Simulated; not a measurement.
# 1T-BiTeBr monolayer in a perpendicular field

Wanted: the out-of-plane response of the 1T-BiTeBr monolayer. A positive field points along +c.

Main program and level: unnamed code; plane-wave DFT, PBE-D3(BJ), built-in PAW (set soft_1); PAW set soft_1.

This is a report of a sequence of runs, with most program output left out.

## (1) The starting structure

The cell holds 3 atoms: 1 Br, 1 Bi and 1 Te. Cell: a = 4.296 Å, b = 4.296 Å, c = 37.211 Å, α = 90.0°, β = 90.0°, γ = 120.0°. Vacuum lies along c.

## (2) Relaxing the slab

The starting cell is a guess, so the in-plane lattice and the atoms are relaxed first, with the slab cut off from its images along the normal.

input.yaml

```yaml
crystal:
  lattice:
    - [4.2965, 0.0, 0.0]
    - [-2.14825, 3.7208781474, 0.0]
    - [0.0, 0.0, 37.210823101]
  atoms:
    - { symbol: Br, position: [0.6666666667, 0.3333333333, 0.458200023] }
    - { symbol: Bi, position: [0.0, 0.0, 0.4975467942] }
    - { symbol: Te, position: [0.3333333333, 0.6666666667, 0.541799977] }
  periodic: [true, true, false]
kpoints:
  mp_grid: { grid: [12, 12, 1] }
hamiltonian:
  xc: pbe
  dispersion: d3bj
  pseudopotentials: { kind: paw, paw: { folder: soft_1 } }
scf:
  occupations: { method: fermi_dirac, width: 0.05 }
  convergence: { dr2_threshold: 1.0e-09 }
relax:
  f_tol: 0.004
  max_steps: 90
  cell: {}
output:
  write_potential: true
  write_density: true
  volumetric_format: npy
```

Launch:

```bash
$ dft run input.yaml --threads 2 --pin off --max-ram 3072MiB --backend cpu --events-out ev --progress --plain --runs-dir out
```

Elapsed: 98 s, on 2 threads of Arm Neoverse V2, shared host; peak memory 0.76 GiB; 3.2 min of CPU time.

Relaxation path:

```tsv
step	energy less that of the first step (eV)	largest force component (eV/Å)	volume (Å³)
1	0.0000	1.6219	594.88
2	-0.3115	0.4037	600.24
3	-0.3317	0.1626	599.54
4	-0.3351	0.0418	595.43
5	-0.3367	0.0218	588.98
6	-0.3368	0.0060	587.89
7	-0.3368	0.0001	587.78
8*	-0.3367	0.0001	587.78
```

Relaxation steps marked * repeat the geometry before them on a plane-wave basis chosen anew for their cell, so energy and pressure can jump there.

The run keeps the 6 symmetry operations that it works with, so distortions that break them were not tested.

```tsv
cell as run	before	after	change
a (Å)	4.296	4.271	-0.6 %
b (Å)	4.296	4.271	-0.6 %
```

The atoms that moved most (Å, along periodic axes as changes of fractional coordinates times the final cell, across vacuum about the mean position):

```tsv
atom	dx	dy	dz	length
Br1	0.000	0.000	-0.290	0.290
Te3	0.000	0.000	0.208	0.208
Bi2	0.000	0.000	0.082	0.082
```

The relaxed structure:

```cif
data_structure
_symmetry_space_group_name_H-M 'P 1'
_symmetry_Int_Tables_number 1
_cell_length_a 4.2708
_cell_length_b 4.2708
_cell_length_c 37.2108
_cell_angle_alpha 90.000
_cell_angle_beta 90.000
_cell_angle_gamma 120.000
_cell_volume 587.78
loop_
_atom_site_label
_atom_site_type_symbol
_atom_site_fract_x
_atom_site_fract_y
_atom_site_fract_z
_atom_site_occupancy
Br1 Br 0.66667 0.33333 0.45039 1
Bi2 Bi 0.00000 0.00000 0.49975 1
Te3 Te 0.33333 0.66667 0.54740 1
```

The lattice constant a goes from 4.296 to 4.271 Å.

## (3) Atoms held, field 0

A sawtooth potential applies the field, turning back in the middle of the vacuum. With the dipole correction the typed value is the field outside the slab. The induced dipole is small, so the SCF threshold is tight.

The cell differs from the one that the last finished run ended in (c 37.211 → 21.610 Å).

input.yaml

```yaml
crystal:
  lattice:
    - [4.2707796374, 0.0, 0.0]
    - [-2.1353898187, 3.69860366, 0.0]
    - [0.0, 0.0, 21.6097855805]
  atoms:
    - { symbol: Br, position: [0.6666666667, 0.3333333333, 0.4164779871] }
    - { symbol: Bi, position: [0.0, 0.0, 0.5014681924] }
    - { symbol: Te, position: [0.3333333333, 0.6666666667, 0.5835220129] }
kpoints:
  mp_grid: { grid: [12, 12, 1] }
  band_path:
    path: [[0, 0, 0], [0.5, 0, 0], [0.33333333, 0.33333333, 0], [0, 0, 0]]
    npoints: 16
hamiltonian:
  xc: pbe
  dispersion: d3bj
  pseudopotentials: { kind: paw, paw: { folder: soft_1 } }
scf:
  occupations: { method: fermi_dirac, width: 0.02585 }
  convergence: { dr2_threshold: 1.0e-10 }
efield:
  axis: 3
  dipole_correction: true
  ramp_position: 0.97
  ramp_width: 0.06
  amplitude: 0
output:
  dos: { projected: true, e_range: [-6, 5] }
  write_potential: true
  write_density: true
  volumetric_format: npy
  elf: true
```

Elapsed: 16 s, on 2 threads; peak memory 0.59 GiB.

This step gave:

```
gap on the k-mesh                  : 1.741 eV
dipole along the normal            : 0.06894 e·Å
gap along the path                 : 1.733 eV
smallest direct gap along the path : 1.885 eV
step between the vacuum levels     : -0.7897 eV
ionisation energy, upper face      : 5.714 eV
electron affinity, upper face      : 3.980 eV
ionisation energy, lower face      : 6.503 eV
gap, the smaller of path and mesh  : 1.733 eV
```

Running mean over a fixed 2.7 Å (it still follows the layers) of the planar mean; the ramp of the sawtooth is left out. Table of electron's electrostatic potential energy less the Fermi level by z:

```tsv
z (Å)	electron's electrostatic potential energy less the Fermi level (eV)
3	5.61
4	5.61
5	5.61
6	5.59
7	5.04
8	1.74
9	-1.28
10	-5.09
11	-5.33
12	-4.97
13	-1.18
14	2.04
15	4.48
16	4.80
17	4.82
18	4.82
```

The density of states has structure finer than the step of the table below, so its rows give means over 0.25 eV, whole bins alone (the curve runs from -6 to 2.82 eV). Peaks (eV: height): -2.140: 9.09, -2.060: 14.4, -1.810: 6.09, -1.340: 9.63, -0.930: 6.79, 2.080: 13.2, 2.460: 13.3.

Table of density of states by energy, zero at the Fermi level of the run, which the smearing sets inside the gap; means over each step:

energy (eV), density of states (states/eV a cell) and a bar:
```
    -5.00        0.0 
    -4.75        0.4 ##
    -4.50        2.4 ##############
    -4.25        2.1 ############
    -4.00        2.4 ##############
    -3.75        2.7 ################
    -3.50        4.2 ########################
    -3.25        4.0 #######################
    -3.00        2.5 ##############
    -2.75        2.2 #############
    -2.50        1.1 ######
    -2.25        3.4 ###################
    -2.00        5.3 ##############################
    -1.75        4.9 ############################
    -1.50        3.9 ######################
    -1.25        4.3 #########################
    -1.00        2.8 ################
    -0.75        0.0 
    -0.50        0.0 
    -0.25        0.0 
     0.00        0.0 
     0.25        0.0 
     0.50        0.0 
     0.75        0.0 
     1.00        0.1 #
     1.25        0.4 ###
     1.50        1.6 #########
     1.75        3.0 #################
     2.00        4.5 ##########################
     2.25        2.3 #############
     2.50        4.7 ###########################
```

Projected DOS per atom over height of the atomic layer and energy from the Fermi level. Layers: Br Bi Te from below.

Ten even steps from '0' (0.00 states/eV) to '9' (2.62 states/eV), each cell a mean:
```
195
173
162
021
000
000
000
000
000
214
428
619
707
400
621
842
432
332
221
000
000
000
```
Columns: height of the atomic layer (Å) from 9 to 12.6; rows upwards: energy from the Fermi level (eV) from -5.96 to 2.77.

Electronic bands along the path, in eV, zero at the Fermi level of the run, which the smearing sets inside the gap:

```tsv
point	band 16	band 17	band 18	band 19	band 20	band 21	band 22	band 23
Γ	-2.40	-1.30	-1.04	-1.04	0.84	1.76	1.76	4.34
halfway	-2.87	-2.07	-1.40	-1.15	1.43	2.38	2.71	4.84
M	-3.26	-2.16	-1.70	-1.65	1.70	2.64	2.68	4.48
halfway	-3.52	-2.15	-1.93	-1.40	2.23	2.45	2.90	5.00
K	-3.94	-2.23	-1.90	-1.37	2.06	2.89	3.14	6.33
halfway	-2.85	-2.05	-1.78	-0.99	1.94	2.14	2.81	5.02
Γ	-2.40	-1.30	-1.04	-1.04	0.84	1.76	1.76	4.34
```

Electrostatic potential energy in the ca plane at fractional y = 0.000, with atoms of Bi within 0.2 Å of it. With pseudopotentials it is smooth inside the atoms' cores, unlike the true potential.

Values in eV, 6 rows by 16 columns, each cell a mean:
```
  4   4   4   4   4   1 -22 -38 -11   2   3   3   3   4   4   4
  4   4   4   4   3   2  -4 -12  -2   1   3   3   3   4   4   4
  4   4   4   4   3   0   1   0  -2  -2   2   3   3   4   4   4
  4   4   4   4   3   1   1  -1  -1  -1   2   3   3   4   4   4
  4   4   4   4   3   2  -9 -21  -4   1   3   3   3   4   4   4
  4   4   4   4   4   1 -25 -39 -14   2   3   3   3   4   4   4
```
Columns run along c (16.0 Å, from fractional 0.17 to 0.91 of the cell; values clipped at the 3rd and 97th percentile), rows up along a (4.3 Å). Atoms in or near the plane, at fractional coordinates: Bi at (0.50, 0.00).

Valence density in the ca plane at fractional y = 0.000, with atoms of Bi within 0.2 Å of it. It is the smooth field of the valence electrons, not physical close to the nuclei.

Ten steps, logarithmic in the rise over the least value, from '0' (0.0 e/Å³) to '9' (7.7 e/Å³), each cell a mean:
```
00000000000000012579986311000000000000000000
00000000000000012357764211000000000000000000
00000000000000111234433221110000000000000000
00000000000001222222222222210000000000000000
00000000000012222211112233211000000000000000
00000000000012232211112233221000000000000000
00000000000011222211122232211000000000000000
00000000000001112223332222110000000000000000
00000000000000111345653221100000000000000000
00000000000000012478875311000000000000000000
00000000000000012589986310000000000000000000
```
Columns run along c (16.0 Å, from fractional 0.17 to 0.91 of the cell), rows up along a (4.3 Å). Atoms in or near the plane, at fractional coordinates: Bi at (0.50, 0.00).

ELF in the ca plane at fractional y = 0.000, with atoms of Bi within 0.2 Å of it. It is the smooth field of the valence electrons, not physical close to the nuclei.

Ten even steps from '0' (0.00) to '9' (0.77), each cell a mean:
```
00000000000000014642234321000000000000000000
00000000000000012554454332110000000000000000
00000000000123332245544555542100000000000000
00000000001357875222335788875310000000000000
00000000002479998411136788987521000000000000
00000000012579998520136888997531000000000000
00000000002468986311236788886420000000000000
00000000000245653234444677764210000000000000
00000000000011112455554444321000000000000000
00000000000000013553244321100000000000000000
00000000000000014642224310000000000000000000
```
Columns run along c (16.0 Å, from fractional 0.17 to 0.91 of the cell), rows up along a (4.3 Å). Atoms in or near the plane, at fractional coordinates: Bi at (0.50, 0.00).

The gap is 1.73 eV, with the valence edge 5.71 eV and the conduction edge 3.98 eV under the upper vacuum level. Spin-orbit coupling, left out in this run, matters for the bands of elements this heavy.

## (4) Atoms held, field 0.1 V/Å

input.yaml: that of step 3 with these lines changed.

```diff
@@ -24,7 +24,6 @@
   dipole_correction: true
-  ramp_position: 0.97
-  ramp_width: 0.06
-  amplitude: 0
+  ramp_position: 0.9574
+  ramp_width: 0.0935
+  amplitude: 0.1
 output:
-  dos: { projected: true, e_range: [-6, 5] }
   write_potential: true
@@ -32,2 +31 @@
   volumetric_format: npy
-  elf: true
```

It took 15 s on 2 threads; peak memory 0.53 GiB.

The dipole is 0.118 e·Å, 0.0490 e·Å from its value without field, and the gap 1.730 eV.

## (5) Single point, field -0.1 V/Å

input.yaml: that of step 4 with these lines changed.

```diff
@@ -26,3 +26,3 @@
   ramp_width: 0.0935
-  amplitude: 0.1
+  amplitude: -0.1
 output:
```

The job ended after 16 s (2 threads; peak memory 0.54 GiB).

The dipole is 0.0199 e·Å, -0.0491 e·Å from its value without field, and the gap 1.737 eV.

## (6) Response, atoms held

This step: plane-wave DFT, PBE-D3(BJ), built-in PAW (set soft_1); response to a field along the normal, atoms held; PAW set soft_1.

The dipoles give the slope, and the difference of two potentials shows where the field is screened.

This step gave:

- equivalent conductor thickness p/(ε₀AE): 5.617 Å
- distance between the outer atoms: 3.610 Å

The dipole of the cell by applied field:

```tsv
applied field (V/Å)	dipole of the cell (e·Å)
-0.1000	0.0199
0.0000	0.0689
0.1000	0.118
```

Local field over the applied field, running mean. From the potentials at -0.1 and 0.1 V/Å; running mean over 2.5 Å. The local field over applied field by z:

```tsv
z (Å)	local field over applied field
4.03	1.000
4.47	0.999
4.75	0.999
5.19	0.997
5.47	0.994
5.91	0.983
6.19	0.968
6.63	0.923
6.92	0.872
7.35	0.761
7.64	0.671
8.07	0.528
8.36	0.430
8.79	0.294
9.22	0.188
9.51	0.141
9.94	0.0958
10.23	0.0739
10.66	0.0489
10.95	0.0383
11.38	0.0286
11.67	0.0279
12.10	0.0433
12.39	0.0740
12.82	0.163
13.25	0.294
13.54	0.393
13.97	0.548
14.26	0.647
14.69	0.783
14.98	0.855
15.41	0.929
15.70	0.958
16.14	0.982
16.42	0.990
16.86	0.996
17.14	0.998
17.58	0.999
```

Electrons, planar mean, per unit field. Table of induced electron density by z:

```tsv
z (Å)	induced electron density (e/Å³ per V/Å)
4.5	2.1e-6
5.0	7.8e-6
5.5	2.7e-5
6.0	9.1e-5
6.5	2.8e-4
7.0	8.1e-4
7.5	0.00198
8.0	0.00330
8.5	0.00226
9.0	0.00100
9.5	5.1e-4
10.0	-1.8e-4
10.5	6.4e-5
11.0	8.1e-4
11.5	3.6e-4
12.0	-3.0e-4
12.5	-7.7e-4
13.0	-0.00139
13.5	-0.00286
14.0	-0.00305
14.5	-0.00175
15.0	-7.7e-4
15.5	-3.0e-4
16.0	-1.1e-4
16.5	-3.9e-5
17.0	-1.3e-5
17.5	-4.1e-6
```

The smaller of the gaps on the path and on the k-mesh, counted as 0 under 0.03 eV. Gap against applied field:

```tsv
applied field (V/Å)	gap (eV)
-0.1000	1.74
0.0000	1.73
0.1000	1.73
```

By hand: between -0.1 and 0.1 V/Å the dipole changes by 0.09807 e·Å, a slope of 0.4903 e·Å²/V. A perfect conductor of thickness t has p = ε₀AEt, so t = 180.95 × 0.4903 / 15.796 = 5.62 Å (e/ε₀ = 180.95 V·Å, A in Å²).

The induced dipole is that of a conductor 5.62 Å thick.

## (7) Results

```
gap without field                          : 1.73 eV
ionisation energy, upper face              : 5.71 eV
electron affinity, upper face              : 3.98 eV
step between the vacuum levels             : -0.790 eV
equivalent conductor thickness, atoms held : 5.62 Å
```

**Reading.** The induced dipole equals that of a perfect conductor 5.62 Å thick, while the outer atoms lie 3.61 Å apart; an out-of-plane ε follows only once a thickness t is chosen, by 1 − 1/ε = 5.62 Å / t. The two faces differ: the vacuum level above lies 0.79 eV lower than the one below. The gap stays within 0.01 eV of 1.73 eV over the fields run, up to 0.1 V/Å in size. Semilocal functionals give gaps that are too small, and excitons are not included. Spin-orbit coupling is left out, which matters for the bands of elements this heavy.

[Logs are printed without paths, hosts, clocks, repeated set-up lines and the standing remarks that a program may print on its own settings, such as how far it seeks lower states.]

[Hosts, paths, dates, database ids (printed as entryN), source tags and the programs' standing remarks are cut or masked in the printed files.]

[Maps of the electrostatic potential energy from the program leave out the sawtooth potential of an applied field or a dipole correction, so their vacuum need not be flat; planar profiles and work functions include it.]
